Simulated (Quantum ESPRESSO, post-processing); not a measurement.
# hBN, 2 layers, AA' stacking: a series in the share of short-range exact exchange, part 3 of 3

Aim: how the results for hBN, 2 layers, AA' stacking change with the share of short-range exact exchange.

Quantum ESPRESSO 7.5; plane-wave DFT, PBE, SG15 norm-conserving pseudopotentials.

So far. Step 2 (Variable-cell relaxation of the reference):  The last row is no step: it is a fresh SCF in the final cell with a new plane-wave basis, +0 meV from the row before.

### Step 7. SCF with pw.x, 0.3

Level of this step: plane-wave DFT, screened hybrid with 0.3 exact exchange, SG15 norm-conserving pseudopotentials (Quantum ESPRESSO 7.5). input_dft overrides the functional of the files.

Contents of m3.scf.in:

```
&control
  prefix = 'm3.scf'
  outdir = './out'
  pseudo_dir = './pseudo'
  calculation = 'scf'
  tprnfor = .true.
/
&system
  ibrav = 0
  nat = 4
  ntyp = 2
  ecutwfc = 60
  ecutrho = 240
  occupations = 'fixed'
  nbnd = 11
  input_dft = 'hse'
  exx_fraction = 0.3
  nqx1 = 3
  nqx2 = 3
  nqx3 = 1
  ecutfock = 60
/
&electrons
  conv_thr = 1e-08
  mixing_beta = 0.6
  electron_maxstep = 120
/
ATOMIC_SPECIES
  N   14.0070  N_ONCV_PBE-1.2.upf
  B   10.8100  B_ONCV_PBE-1.2.upf
CELL_PARAMETERS angstrom
  2.50669812600000 0.00000000000000 0.00000000000000
  -1.25334906300000 2.17086425700000 0.00000000000000
  0.00000000000000 0.00000000000000 18.20000000000000
ATOMIC_POSITIONS crystal
  N   0.666666666700 0.333333333300 0.407353897700
  B   0.333333333300 0.666666666700 0.407442372200
  N   0.333333333300 0.666666666700 0.592646102300
  B   0.666666666700 0.333333333300 0.592557627800
K_POINTS automatic
  9 9 1 0 0 0
```

Run with:

```console
> OMP_NUM_THREADS=1 mpirun -n 4 pw.x -nk 4 -in m3.scf.in > m3.scf.out
```

The log of the run:

```text
[banner, memory and clock lines left out]
Program PWSCF v.7.5 starts
[...]
Message from routine setup:
[...]
number of electrons       =        16.00
     number of Kohn-Sham states=           11
     kinetic-energy cutoff     =      60.0000  Ry
     charge density cutoff     =     240.0000  Ry
[...]
number of k points=    12
[...]
Dense  grid:    41947 G-vectors     FFT dimensions: (  24,  24, 180)
[...]
negative rho (up, down):  9.652E-05 0.000E+00
     Starting wfcs are random
[...]
negative rho (up, down):  1.689E-08 0.000E+00
[...]
estimated scf accuracy    <       0.57704717 Ry
[...]
estimated scf accuracy    <       0.03738488 Ry
[...]
estimated scf accuracy    <       0.00273896 Ry
[...]
estimated scf accuracy    <       0.00049855 Ry
[...]
estimated scf accuracy    <       0.00008059 Ry
[...]
estimated scf accuracy    <       0.00003951 Ry
[...]
estimated scf accuracy    <       0.00000092 Ry
[...]
estimated scf accuracy    <       0.00000053 Ry
[...]
estimated scf accuracy    <       0.00000011 Ry
[...]
highest occupied, lowest unoccupied level (ev):    -2.0162    2.6028
!    total energy              =     -51.51278037 Ry
     estimated scf accuracy    <          5.8E-09 Ry
     convergence has been achieved in  10 iterations
[...]
estimated scf accuracy    <       0.00094080 Ry
[...]
estimated scf accuracy    <       0.00008019 Ry
[...]
estimated scf accuracy    <       0.00000668 Ry
[...]
estimated scf accuracy    <       0.00000049 Ry
[...]
estimated scf accuracy    <       0.00000007 Ry
[...]
highest occupied, lowest unoccupied level (ev):    -2.9674    3.0711
!    total energy              =     -51.50377525 Ry
     estimated scf accuracy    <          1.8E-09 Ry
     convergence has been achieved in   6 iterations
[...]
estimated scf accuracy    <       0.00003080 Ry
[...]
estimated scf accuracy    <       0.00000307 Ry
[...]
estimated scf accuracy    <       0.00000026 Ry
[...]
estimated scf accuracy    <       0.00000005 Ry
[...]
highest occupied, lowest unoccupied level (ev):    -2.9930    3.0774
!    total energy              =     -51.50439435 Ry
     estimated scf accuracy    <          2.3E-09 Ry
     convergence has been achieved in   5 iterations
[...]
estimated scf accuracy    <       0.00000112 Ry
[...]
estimated scf accuracy    <       0.00000011 Ry
[...]
highest occupied, lowest unoccupied level (ev):    -2.9964    3.0781
!    total energy              =     -51.50440853 Ry
     estimated scf accuracy    <          9.8E-09 Ry
     convergence has been achieved in   3 iterations
[...]
estimated scf accuracy    <       0.00000007 Ry
[...]
highest occupied, lowest unoccupied level (ev):    -2.9965    3.0782
!    total energy              =     -51.50440905 Ry
     estimated scf accuracy    <          6.7E-09 Ry
     convergence has been achieved in   2 iterations
[...]
estimated scf accuracy    <       0.00000001 Ry
[...]
highest occupied, lowest unoccupied level (ev):    -2.9967    3.0782
!    total energy              =     -51.50440907 Ry
     estimated scf accuracy    <          7.4E-10 Ry
     convergence has been achieved in   2 iterations
[...]
!!   total energy              =     -51.50440908 Ry
[...]
Total force =     0.002233     Total SCF correction =     0.000039
[...]
```

Elapsed: 21 s, on 4 MPI ranks of Arm Neoverse V1, shared host; peak memory 1.3 GiB.

Numbers from this step:

| Property | Result |
| --- | --- |
| free energy | -700.7532 eV |
| valence top, on the run's zero | -2.997 eV |
| conduction bottom, on the run's zero | 3.078 eV |
| gap by band count | 6.075 eV |

### Step 8. SCF with pw.x, 0.4

Level of this step: plane-wave DFT, screened hybrid with 0.4 exact exchange, SG15 norm-conserving pseudopotentials (Quantum ESPRESSO 7.5). input_dft overrides the functional of the files.

m4.scf.in is the input of step 7 with these lines changed:

```diff
@@ -1,3 +1,3 @@
 &control
-  prefix = 'm3.scf'
+  prefix = 'm4.scf'
   outdir = './out'
@@ -16,3 +16,3 @@
   input_dft = 'hse'
-  exx_fraction = 0.3
+  exx_fraction = 0.4
   nqx1 = 3
```

Run with:

```console
> OMP_NUM_THREADS=1 mpirun -n 4 pw.x -nk 4 -in m4.scf.in > m4.scf.out
```

The log of the run:

```text
[banner, memory and clock lines left out]
Program PWSCF v.7.5 starts
[...]
Message from routine setup:
[...]
number of electrons       =        16.00
     number of Kohn-Sham states=           11
     kinetic-energy cutoff     =      60.0000  Ry
     charge density cutoff     =     240.0000  Ry
[...]
number of k points=    12
[...]
Dense  grid:    41947 G-vectors     FFT dimensions: (  24,  24, 180)
[...]
negative rho (up, down):  9.652E-05 0.000E+00
     Starting wfcs are random
[...]
negative rho (up, down):  1.689E-08 0.000E+00
[...]
estimated scf accuracy    <       0.57704717 Ry
[...]
estimated scf accuracy    <       0.03738488 Ry
[...]
estimated scf accuracy    <       0.00273896 Ry
[...]
estimated scf accuracy    <       0.00049855 Ry
[...]
estimated scf accuracy    <       0.00008059 Ry
[...]
estimated scf accuracy    <       0.00003951 Ry
[...]
estimated scf accuracy    <       0.00000092 Ry
[...]
estimated scf accuracy    <       0.00000053 Ry
[...]
estimated scf accuracy    <       0.00000011 Ry
[...]
highest occupied, lowest unoccupied level (ev):    -2.0162    2.6028
!    total energy              =     -51.51278037 Ry
     estimated scf accuracy    <          5.8E-09 Ry
     convergence has been achieved in  10 iterations
[...]
estimated scf accuracy    <       0.00150177 Ry
[...]
estimated scf accuracy    <       0.00012100 Ry
[...]
estimated scf accuracy    <       0.00000817 Ry
[...]
estimated scf accuracy    <       0.00000063 Ry
[...]
estimated scf accuracy    <       0.00000008 Ry
[...]
highest occupied, lowest unoccupied level (ev):    -3.2902    3.1411
!    total energy              =     -51.50257158 Ry
     estimated scf accuracy    <          4.9E-10 Ry
     convergence has been achieved in   6 iterations
[...]
estimated scf accuracy    <       0.00007122 Ry
[...]
estimated scf accuracy    <       0.00000645 Ry
[...]
estimated scf accuracy    <       0.00000054 Ry
[...]
estimated scf accuracy    <       0.00000008 Ry
[...]
highest occupied, lowest unoccupied level (ev):    -3.3338    3.1508
!    total energy              =     -51.50392075 Ry
     estimated scf accuracy    <          3.5E-09 Ry
     convergence has been achieved in   5 iterations
[...]
estimated scf accuracy    <       0.00000410 Ry
[...]
estimated scf accuracy    <       0.00000037 Ry
[...]
estimated scf accuracy    <       0.00000003 Ry
[...]
highest occupied, lowest unoccupied level (ev):    -3.3415    3.1521
!    total energy              =     -51.50396730 Ry
     estimated scf accuracy    <          7.3E-09 Ry
     convergence has been achieved in   4 iterations
[...]
estimated scf accuracy    <       0.00000019 Ry
[...]
estimated scf accuracy    <       0.00000002 Ry
[...]
highest occupied, lowest unoccupied level (ev):    -3.3426    3.1523
!    total energy              =     -51.50396981 Ry
     estimated scf accuracy    <          1.7E-09 Ry
     convergence has been achieved in   3 iterations
[...]
estimated scf accuracy    <       0.00000002 Ry
[...]
highest occupied, lowest unoccupied level (ev):    -3.3425    3.1523
!    total energy              =     -51.50396997 Ry
     estimated scf accuracy    <          1.7E-09 Ry
     convergence has been achieved in   2 iterations
[...]
!!   total energy              =     -51.50396998 Ry
[...]
Total force =     0.002024     Total SCF correction =     0.000004
[...]
```

Wall time 22 s (4 MPI ranks); peak memory 1.3 GiB; 89 s of CPU time.

Read from the output:

| Property | Result |
| --- | --- |
| free energy | -700.7472 eV |
| valence top, on the run's zero | -3.343 eV |
| conduction bottom, on the run's zero | 3.152 eV |
| gap by band count | 6.495 eV |

### Step 9. The series side by side

The series in one table:

```
the share of short-range exact exchange (0.25 is HSE06, 0 is PBE)  gap on the mesh (eV)  vacuum level over the valence top (eV)
                                                                0                 4.619                                   5.872
                                                            0.125                 5.289                                   6.265
                                                             0.25                 5.866                                   6.673
                                                              0.3                 6.075                                   6.841
                                                              0.4                 6.495                                   7.182
```

### Step 10. The arithmetic

A line through all members has gap = 4.662 + 4.682 α eV and misses single members by up to 0.043 eV; a gap of 5.12 eV, 0.5 above the first member's, would need α = (5.12 − 4.662)/4.682 = 0.10.

### Step 11. What came out

* gap at a share of 0.25 (HSE06): 5.87 eV
* gap on the mesh, at 0 and at 0.4: 4.62, 6.49 eV
* vacuum level over the valence top, at 0 and at 0.4: 5.87, 7.18 eV

**Reading.** The series holds 5 members; gap at a share of 0.25 (HSE06): 5.87 eV. From 0 to 0.4 the gap on the mesh rises from 4.62 to 6.49 eV. From 0 to 0.4 the vacuum level over the valence top rises from 5.87 to 7.18 eV. The valence top sinks by 3.27 eV and the gap opens by 4.68 eV per unit share, so the valence top carries 70 % of the opening. Gaps are those of the mesh; no spin-orbit coupling; the q mesh was not tested; the geometry stays that of PBE-D3(BJ).

[Logs are printed without paths, hosts, clocks, repeated set-up lines and the standing remarks that a program may print on its own settings, such as how far it seeks lower states.]

[Hosts, paths, dates, database ids (printed as entryN), source tags and the programs' standing remarks are cut or masked in the printed files.]

[Maps of the electrostatic potential energy from the unnamed code leave out the sawtooth potential of an applied field or a dipole correction, so their vacuum need not be flat; planar profiles and work functions include it.]
